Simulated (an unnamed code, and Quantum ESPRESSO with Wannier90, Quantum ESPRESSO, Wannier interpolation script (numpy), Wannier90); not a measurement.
# 1T FeI2 monolayer in the unnamed code and in Quantum ESPRESSO with Wannier90

Aim: run one cell of 1T FeI2 monolayer through two programs and see how far the Hall conductivities agree, and at what cost.

Method: PBE with U = 2.25 eV on Fe, plane waves, spinors with spin–orbit coupling; Wannier interpolation, in the unnamed code, and Quantum ESPRESSO with Wannier90.

### Step 1. Set-up

The cell holds 3 atoms: 1 Fe and 2 I. Cell: a = 3.718 Å, b = 3.718 Å, c = 16.130 Å, α = 90.0°, β = 90.0°, γ = 120.0°. own sheet built from covalent radii, 13 A of vacuum; start for a relaxation. Vacuum lies along c.

 

### Step 2. Coarse relaxation

The built sheet is only a guess, so atoms and in-plane cell are relaxed first, cheaply: no spin–orbit coupling and a coarse mesh. The height of the cell is held.

input.yaml reads:

```yaml
crystal:
  lattice:
    - [3.71812, 0.0, 0.0]
    - [-1.85906, 3.219986, 0.0]
    - [0.0, 0.0, 16.13]
  atoms:
    - { symbol: Fe, position: [0.0, 0.0, 0.5], spin: 4.0 }
    - { symbol: I, position: [0.33333333, 0.66666667, 0.59694313] }
    - { symbol: I, position: [0.66666667, 0.33333333, 0.40305687] }
magnetization:
  spin_polarized: true
kpoints:
  mp_grid: { grid: [5, 5, 1] }
scf:
  occupations: { method: fermi_dirac, width: 0.05 }
  max_iter: 100
hamiltonian:
  xc: pbe
  hubbard: { sites: [{ species: Fe, l: d, u_eff: 2.25 }] }
relax:
  adjacent_minimum: "off"
  f_tol: 0.05
  max_steps: 40
  cell: { fix: [c, alpha, beta] }
```

Launch:

```sh
dft run input.yaml --threads 4 --pin off --max-ram 10240MiB --backend cpu --events-out ev --progress --plain --runs-dir out
```

Numbers of over 12 decimals in the logs are rounded to 6 here.

Output:

```text
Fe: projections on atomic orbitals take those of the free atom [Ne] 3s2 3p6 3d6 4s2, of charge +0.00 (hamiltonian.pseudopotentials.projection_atoms); the dataset's partial waves leave at most 1.1e-6 of an orbital's norm unspanned inside its sphere
[...]
F+E_penalty+E_count = -19505.96963470 eV   max|allowed force component| = 1.924e-3 eV/Å   (the final SCF, on the basis selected at the relaxed cell)
  cell:  # Å, volume = 235.3173 Å³
    - [4.104350, 0.0, 0]
    - [-2.052175, 3.554472, 0]
    - [0, 0, 16.13]
  atoms:
    - { symbol: Fe, position: [0, 0, 0.5] }
    - { symbol: I, position: [0.333333, 0.666667, 0.600207] }
    - { symbol: I, position: [0.666667, 0.333333, 0.399793] }
[key lines of the parts left out:]
SCF converged after 8 iterations
Magnetization: 4.0000 μB (27.0000 up, 23.0000 down)
Free energy (F): -19505.969635 eV
Fermi energy:    -0.004956 eV
P = ⅓ Tr σ = 0.0249 GPa (0.249 kbar)
```

It took 11 s on 4 threads of Arm Neoverse V2, shared host; peak memory 0.61 GiB.

Relaxation path:

```tsv
step	energy less that of the first step (eV)	largest force component (eV/Å)	pressure (GPa)	volume (Å³)
1	0.0000	1.5816	5.28	193.11
2	-0.5157	0.2788	1.06	206.02
3	-0.6959	0.0147	0.36	226.16
4	-0.7064	0.0229	0.07	232.33
5	-0.7066	0.0063	0.00	233.27
6*	-0.7182	0.0048	0.11	233.27
7	-0.7193	0.0019	0.03	235.32
8*	-0.7195	0.0019	0.02	235.32
```

Relaxation steps marked * repeat the geometry before them on a plane-wave basis chosen anew for their cell, so energy and pressure can jump there.

Forces are held to the 12 operations that the run works with; a distortion that breaks them can't arise in this run.

```tsv
cell as run	before	after	change
a (Å)	3.718	4.104	+10.4 %
b (Å)	3.718	4.104	+10.4 %
```

The atoms that moved most (Å, along periodic axes as changes of fractional coordinates times the final cell, across vacuum about the mean position):

```tsv
atom	dx	dy	dz	length
I3	0.000	0.000	-0.053	0.053
I2	0.000	0.000	0.053	0.053
```

Final coordinates:

```
Fe I
1.0
     4.10435    0.00000    0.00000
    -2.05218    3.55447    0.00000
     0.00000    0.00000   16.13000
Fe I
1 2
Direct
  0.00000 0.00000 0.50000
  0.33333 0.66667 0.60021
  0.66667 0.33333 0.39979
```

### Step 3. Relaxation

A finer mesh and a tighter force limit finish the relaxation; a new start also renews the basis for the changed cell.

input.yaml, the sections that differ from step 2:

```yaml
crystal:
  lattice:
    - [4.1043501682, 0.0, 0.0]
    - [-2.0521750841, 3.5544715117, 0.0]
    - [0.0, 0.0, 16.13]
  atoms:
    - { symbol: Fe, position: [0.0, 0.0, 0.5], spin: 4.0 }
    - { symbol: I, position: [0.3333333333, 0.6666666667, 0.6002066467] }
    - { symbol: I, position: [0.6666666667, 0.3333333333, 0.3997933533] }
kpoints:
  mp_grid: { grid: [7, 7, 1] }
relax:
  adjacent_minimum: "off"
  f_tol: 0.01
  max_steps: 60
  cell: { fix: [c, alpha, beta] }
# magnetization, scf, hamiltonian: as in step 2
```

Output:

```text
[...]
Crystal: 3 atoms, lattice volume = 235.317 Å³
Basis set: ecut = 420 eV, 4589 PW (Γ), exchange–correlation on 60×60×216 points (8 copies of the dense FFT grid, shifted against one another)
Bands: 33, of which v1, the nominal top of the filled ones, is band 25 counted from 1 (24 counted from 0)
Symmetry: 12 space group operations
[...]
Occupation matrices written to <dir>
--- Relaxed structure (1 steps of the walk, 1 accepted, 1 SCFs on fresh bases) ---
[...]
cell:  # Å, volume = 235.3173 Å³
    - [4.104350, 0.0, 0.0]
    - [-2.052175, 3.554472, 0.0]
    - [0.0, 0.0, 16.13]
  atoms:
    - { symbol: Fe, position: [0.0, 0.0, 0.5] }
    - { symbol: I, position: [0.333333, 0.666667, 0.6002066467] }
    - { symbol: I, position: [0.666667, 0.333333, 0.399793] }
[key lines of the parts left out:]
SCF converged after 8 iterations
Magnetization: 4.0000 μB (27.0000 up, 23.0000 down)
Free energy (F): -19505.974249 eV
Fermi energy:    -0.010959 eV
P = ⅓ Tr σ = 0.0118 GPa (0.118 kbar)
```

The job ended after 5.6 s (4 threads; peak memory 0.65 GiB).

Little changed from the start: no atom moved by 0.005 Å and no cell edge by 0.1 %.

The relaxations use PAW potentials, the runs below norm-conserving ones.

### Step 4. The state with spin–orbit coupling, the unnamed code

Without spin–orbit coupling the anomalous Hall conductivity of a collinear magnet vanishes, so the run uses two-component states. It also sets the energy scale for the windows of the Wannier step. With the coupling on, the direction of the moments lowers the symmetry and decides which components may be finite. A path through the zone is solved too, as a test for the model.

Starting order: parallel moments, majority spin along (0.00, 0.00, 1.00).

input.yaml reads:

```yaml
crystal:
  lattice:
    - [4.1043501682, 0.0, 0.0]
    - [-2.0521750841, 3.5544715117, 0.0]
    - [0.0, 0.0, 16.13]
  atoms:
    - { symbol: Fe, position: [0.0, 0.0, 0.5], spin: 4.0, spin_axis: [0.0, 0.0, 1.0] }
    - { symbol: I, position: [0.3333333333, 0.6666666667, 0.6002066467] }
    - { symbol: I, position: [0.6666666667, 0.3333333333, 0.3997933533] }
kpoints:
  mp_grid: { grid: [6, 6, 1] }
  band_path:
    path:
      - [0.0, 0.0, 0.0]
      - [0.5, 0.0, 0.0]
      - [0.3333333333, 0.3333333333, 0.0]
      - [0.0, 0.0, 0.0]
    npoints: 15
scf:
  occupations: { method: fermi_dirac, width: 0.05 }
  n_extra_bands: 8
  max_iter: 120
hamiltonian:
  xc: pbe
  pseudopotentials: { kind: nc_fr }
  hubbard: { sites: [{ species: Fe, l: d, u_eff: 2.25 }] }
magnetization:
  noncollinear: true
  spin_orbit: true
basis:
  ecutwfc: 980.0
output:
  write_bands: true
  eigenvalues: true
checkpoint:
  write: ck
```

Output:

```text
Warning: basis.ecutwfc = 980 eV is below the records' recommended 1224.512381 eV, and the density's cutoff is lower with it unless basis.ecutrho_ratio is high enough to keep the records' density cutoff: compare with a run at a higher cutoff
[...]
Crystal: 3 atoms, lattice volume = 235.317 Å³
Basis set: ecut = 980 eV, 16403 PW (Γ)
[...]
k-point 0: bands = [... 26 lower, -1.7172, -1.5203, -1.3913, -1.0449, -0.1987, 0.5834, 1.2444, 1.3746, ... 4 higher]
  k-point 1: bands = [... 26 lower, -2.0516, -1.9120, -1.6890, -1.3429, -0.0447, 0.7299, 0.9982, 1.1962, ... 4 higher]
  k-point 2: bands = [... 26 lower, -2.4444, -2.0499, -1.6998, -1.4715, 0.0636, 0.7677, 1.0710, 1.1145, ... 4 higher]
  k-point 6: bands = [... 26 lower, -2.7826, -2.1681, -1.9581, -1.6710, 0.2843, 0.6268, 0.9790, 1.0307, ... 4 higher]
Occupation matrices written to <dir>
[key lines of the parts left out:]
SCF converged after 20 iterations
Magnetization: |M| = 3.9919 μB,  M = (+0.0000, -0.0000, +3.9919) μB
Free energy (F): -4114.404804 eV
Fermi energy:    -0.628634 eV
```

Wall time 87 s (4 threads); peak memory 3.5 GiB; 5.7 min of CPU time.

Read from the output:

```yaml
fermi_energy: -0.6286 eV
gap_the_smaller_of_mesh_and_path: 0.846 eV
magnetization: 3.992 μB
```

The run ends ferromagnetic, in the typed pattern.

The cutoff lies under the one recommended for these potentials, to save time; total energies need not be converged at it.

### Step 5. Topological invariants

The run restarts from the converged density, follows the filled states over planes of the zone, and reads parities where the symmetry of the state allows it.

input.yaml, the sections that differ from step 4:

```yaml
kpoints:
  mp_grid: { grid: [6, 6, 1] }
checkpoint:
  read: ck
output:
  topological_invariants: true
# crystal, scf, hamiltonian, magnetization, basis: as in step 4
```

Output:

```text
[...]
Crystal: 3 atoms, lattice volume = 235.317 Å³
Basis set: ecut = 980 eV, 16403 PW (Γ)
Bands: 38, of which v1, the nominal top of the filled ones, is band 30 counted from 1 (29 counted from 0)
Symmetry: 6 space group operations + 6 with time reversal
[...]
k-points: 7 of 36 (time reversal used)
[...]
the run has no time-reversal symmetry; each plane has a Chern number C
  bands 30 and 31 are separated throughout the plane, as estimated from the states at the SCF's k-points
  smallest direct gap kept (no minimum is searched for): 0.8462 eV, known to 2.9e-4 eV, at k = (0.0000, 0.0000, 0.0000) in reciprocal vectors
  plane       C
  k3 = 0      0
[key lines of the parts left out:]
Converged-ψ floor refinement (derivative, response, wavefunction or occupation consumer): ⟨swp⟩=8.3  Hψ=1134  notcnv=0
SCF converged after 3 iterations
Magnetization: |M| = 3.9919 μB,  M = (+0.0000, +0.0000, +3.9919) μB
Free energy (F): -4114.404804 eV
Fermi energy:    -0.628661 eV
```

Wall time 54 s (4 threads); peak memory 2.7 GiB; 3.4 min of CPU time.

Planes of the zone:

```tsv
normal	place	result
b3	centre	Chern number 0
```

All planes carry Chern number 0, so the filled bands give no quantised Hall current.

### Step 6. Overlaps and projections

The dense sums are done on a tight-binding model made from this coarse mesh. The frozen window covers the Fermi energy, where the model has to be best; the outer window reaches high to give the trial orbitals states to project on.

Trial orbitals: Fe 4s, Fe 3d, I 5s and I 5p (28 spinor functions). The windows are counted from the Fermi energy of the run before: outer to 10.0 eV above it, frozen to 2.7 eV.

Edit input.yaml of step 5 so:

```diff
@@ -26,3 +26,21 @@
   read: ck
+  post_process_only: true
 output:
-  topological_invariants: true
+  wannier:
+    kmesh: [4, 4, 1]
+    projections:
+      - { species: Fe, l: s, shell: 4 }
+      - { species: Fe, l: d, shell: 3 }
+      - { species: I, l: s, shell: 5 }
+      - { species: I, l: p, shell: 5 }
+    seedname: w
+    disentanglement:
+      window: [-14.12, 9.38]
+      frozen_window: [-14.12, 2.09]
+      conv_tol: 1.0e-07
+      mix: 1.0
+    minimise: true
+    conv_tol: 1.0e-05
+    max_iter: 1500
+    write_tb: true
+    ahc: { kmesh: [12, 12, 1], sigma_tolerance_s_per_cm: 25.0 }
```

Output:

```text
[...]
davidson cushion auto → off  (block headroom 8 ≥ Hubbard manifold empty extent 4; pin scf.eigensolver.cushion to override)
Crystal: 3 atoms, lattice volume = 235.317 Å³
Basis set: ecut = 980 eV, 16403 PW (Γ)
Bands: 38, of which v1, the nominal top of the filled ones, is band 30 counted from 1 (29 counted from 0)
Symmetry: 6 space group operations + 6 with time reversal
[...]
WARN: <dir> 300 periodic images of 300 elements of H(R) lie 4.88e-4 to 1.95e-3 Å beyond their element's nearest image, near the 9.77e-4 Å window within which an element is shared among its images; whether they share it moves the interpolated H(k) by 5.3e-2 eV (Frobenius norm, root mean square over the Brillouin zone); at the model's own mesh points H(k) does not change
[key lines of the parts left out:]
Magnetization: |M| = 3.9919 μB,  M = (+0.0000, -0.0000, +3.9919) μB
Free energy (F): -4114.404804 eV
Fermi energy:    -0.628634 eV
```

Elapsed: 95 s, on 4 threads; peak memory 2.4 GiB.

Numbers from this step:

| Property | Result |
| --- | --- |
| gauge-invariant spread | 32.71 Å² |
| total spread | 38.90 Å² |
| line searches of the spread | 66 |
| subspace iterations | 22 |
| mean miss of frozen states between mesh points | 0.006895 eV |

The run warns that some states missed the solver's threshold; the test on the path below shows whether that reached the model.

### Step 7. Interpolation on dense meshes

Now the model is summed over the zone. Several meshes show the convergence; the finer ones use the symmetry of the state to skip equivalent points.

A script picks the subspace from the projections, lowers the spread by a short descent, and takes spin and orbital operators from the orthonormalised projections. Pairs of states closer than 0.02 eV are damped in the spin and orbital sums (the key broadening serves the optics alone). Meshes are rounded to multiples of the Wannier mesh, and the results are averaged over the point group, which imposes its zeros and equalities. The tops of the windows are set anew from the energies on the Wannier mesh. The cell holds 16.1 Å along the normal, vacuum included. Logs give S/cm of that cell; tables and results give the sheet's conductance, and components with a current or field along the normal have no meaning. The axis is that of the majority spin, which the programs print as a positive magnetization.

berry.in reads:

```
seed = w
model = projections
fermi_energy = -0.62183
temperature = 300
threads = 4
moments = 0.000 0.000 3.340  0.000 -0.000 0.089  0.000 0.000 0.089
meshes = 48 48 1  100 100 1  148 148 1
reduce_mesh = true
outer_window = -14.12 9.29
frozen_window = -14.12 2.34
subspace_iterations = 15
spread_steps = 150
start = atomic
broadening = 0.1
plane = -0.5 -0.5 -0.0  1 0 0  0 1 0
plane_points = 61
tight_binding_limit = true
bands_file = bands.tsv
path = 0 0 0  0.5 -0 0  0.33333333 0.33333333 0  0 0 0
check_window = 1.92
```

Launch:

```sh
python berry.py berry.in
```

Output:

```text
Wannier interpolation of Berry-phase quantities

 bands 60, functions 28, k-points 16 (4 4 1), neighbours 8
 states in the outer window: 49 to 51; frozen: 26 to 27
 subspace: Omega_I = 32.6652 A^2 after 15 iterations; least singular value of the projections 5.16e-01; spread descent 126 steps; share on the trial orbitals 0.9893
 total spread 39.2757 A^2
   n      centre (A)                     spread (A^2)
   1    0.0000    0.0000    8.0650     3.2689
   2    0.0000    0.0000    8.0650     3.0640
   3    0.0000    0.0000    8.0650     0.5221
   4    0.0000    0.0000    8.0650     0.8448
   5    0.0000    0.0000    8.0650     0.5318
   6    0.0000    0.0000    8.0650     0.7461
[...]
sums are averaged over 12 operations of the point group (6 with time reversal)

 bands on the path within 1.92 eV of the Fermi level: miss against the run's own, r.m.s. 11.3 meV, largest 45 meV (763 levels)
 model ready after 2 s

 anomalous Hall conductivity at the Fermi level (S/cm)
   mesh            T = 0: yz          zx          xy    |  T: yz          zx          xy       seconds   points summed
   48   48    1          0.0         0.0         0.0  |         0.0         0.0         0.0       1.1      2304
  100  100    1          0.0         0.0         0.0  |         0.0         0.0         0.0       0.6      1040
  148  148    1          0.0         0.0         0.0  |         0.0         0.0         0.0       0.9      2128
 mesh 48 48 1: spin Hall z:xy x:yz y:zx       3.7       0.0      -2.1; orbital     -13.1     -19.0     -45.7; Nernst   0.000   0.000   0.000
 mesh 100 100 1: spin Hall z:xy x:yz y:zx       3.7       0.0      -2.1; orbital     -13.1     -19.0     -45.6; Nernst   0.000   0.000   0.000
 mesh 148 148 1: spin Hall z:xy x:yz y:zx       3.7       0.0      -2.1; orbital     -13.1     -19.0     -45.6; Nernst   0.000   0.000   0.000
 without the off-diagonal position elements, mesh 100 100 1, at T:         0.0         0.0         0.1
 largest part removed by the averaging on the shifted mesh 48 48 1 (noise of model and mesh): ahc 0, shc 0, ohc 1

 at the Fermi level, T = 300 K: states below 22.000, density of states 0.000 /eV a cell
[...]
plasma energies xx yy zz (eV):    0.000    0.000    0.000
 spin moment of the model (muB):    0.000    0.000    3.987
 orbital moment about the atoms (muB):   0.0000   0.0000   0.6779
 spin Hall conductivity ((hbar/e) S/cm); rows current, columns field
   x         0.1        0.0        0.0
             0.0       -0.1        0.0
             0.0        2.1        0.0
   y         0.0       -0.1        0.0
            -0.1        0.0        0.0
            -2.1        0.0        0.0
   z         0.0        3.7        0.0
            -3.7        0.0        0.0
             0.0        0.0        0.0
 orbital (atom-centred) Hall conductivity ((hbar/e) S/cm); rows current, columns field
   x       -11.5        0.0        0.0
             0.0       11.5      -19.0
             0.0       45.6        0.0
   y         0.0       11.5       19.0
            11.5        0.0        0.0
           -45.6        0.0        0.0
   z         0.0      -13.1        0.0
            13.1        0.0        0.0
             0.0        0.0        0.0
[...]
curvature map on 61 x 61 points: largest |Omega| x y z (A^2)        0.4        0.5        6.9

 done after 7 s
```

It took 7.1 s on 4 threads; peak memory 0.13 GiB.

The model follows the run's bands within 1.92 eV of the Fermi energy to 11 meV r.m.s. and 45 meV at worst, inside the 50 and 400 meV that were set as limits.

On the meshes from coarse to fine the Hall conductance at 300 K reads 0.000, 0.000 and 0.000 e²/h. The value is small.

On the meshes from coarse to fine the spin Hall component z:xy at 300 K reads 0.015, 0.015 and 0.015 (hbar/e) e²/h. The value is small.

T = 300 K, mesh [148, 148, 1]. Table of anomalous Hall conductivity, xy by shift of the Fermi energy, zero at the neutral filling:

```tsv
shift of the Fermi energy (eV)	anomalous Hall conductivity, xy (e²/h)
-1.50	1.19
-1.40	0.965
-1.30	1.56
-1.20	2.55
-1.10	2.87
-1.00	0.15
-0.90	-0.83
-0.80	-0.59
-0.65	-0.117
-0.55	-0.014
-0.45	0.002
-0.35	0
-0.25	0
-0.15	0
-0.05	0
0.00	0
0.05	0
0.15	0
0.25	0
0.35	-0.001
0.45	-0.029
0.55	-0.107
0.65	-0.172
0.80	-0.131
0.90	-0.033
1.00	-0.001
1.10	0
1.20	-0.001
1.30	-0.027
1.40	-0.014
1.50	0.037
```

T = 300 K, mesh [148, 148, 1]. Spin Hall conductivity, z:xy against shift of the Fermi energy, zero at the neutral filling:

```tsv
shift of the Fermi energy (eV)	spin Hall conductivity, z:xy ((hbar/e) e²/h)
-1.50	1.22
-1.35	1.17
-1.20	1.65
-1.05	0.895
-0.95	0.824
-0.80	0.33
-0.65	0.077
-0.50	0.016
-0.35	0.015
-0.20	0.015
-0.05	0.015
0.00	0.015
0.05	0.015
0.20	0.015
0.35	0.015
0.50	-0.018
0.65	-0.077
0.80	-0.067
0.95	-0.011
1.05	-0.008
1.20	-0.008
1.35	-0.024
1.50	0.007
```

[end of part 1 of 2]

[Logs and program files are shortened in this print: banners, set-up blocks, solver, clock and traceback lines can be left out without a mark of their own.]

[Logs are printed without paths, hosts, clocks, repeated set-up lines and the standing remarks that a program may print on its own settings, such as how far it seeks lower states.]

[Hosts, paths, dates, database ids (printed as entryN), source tags and the programs' standing remarks are cut or masked in the printed files.]

[Where a cell is said to come from a database of computed structures, the database is the Materials Project.]

[Lattice constants of own cells that a recipe calls measured were typed without a cited source.]

[This study's Quantum ESPRESSO runs used version 7.5.]
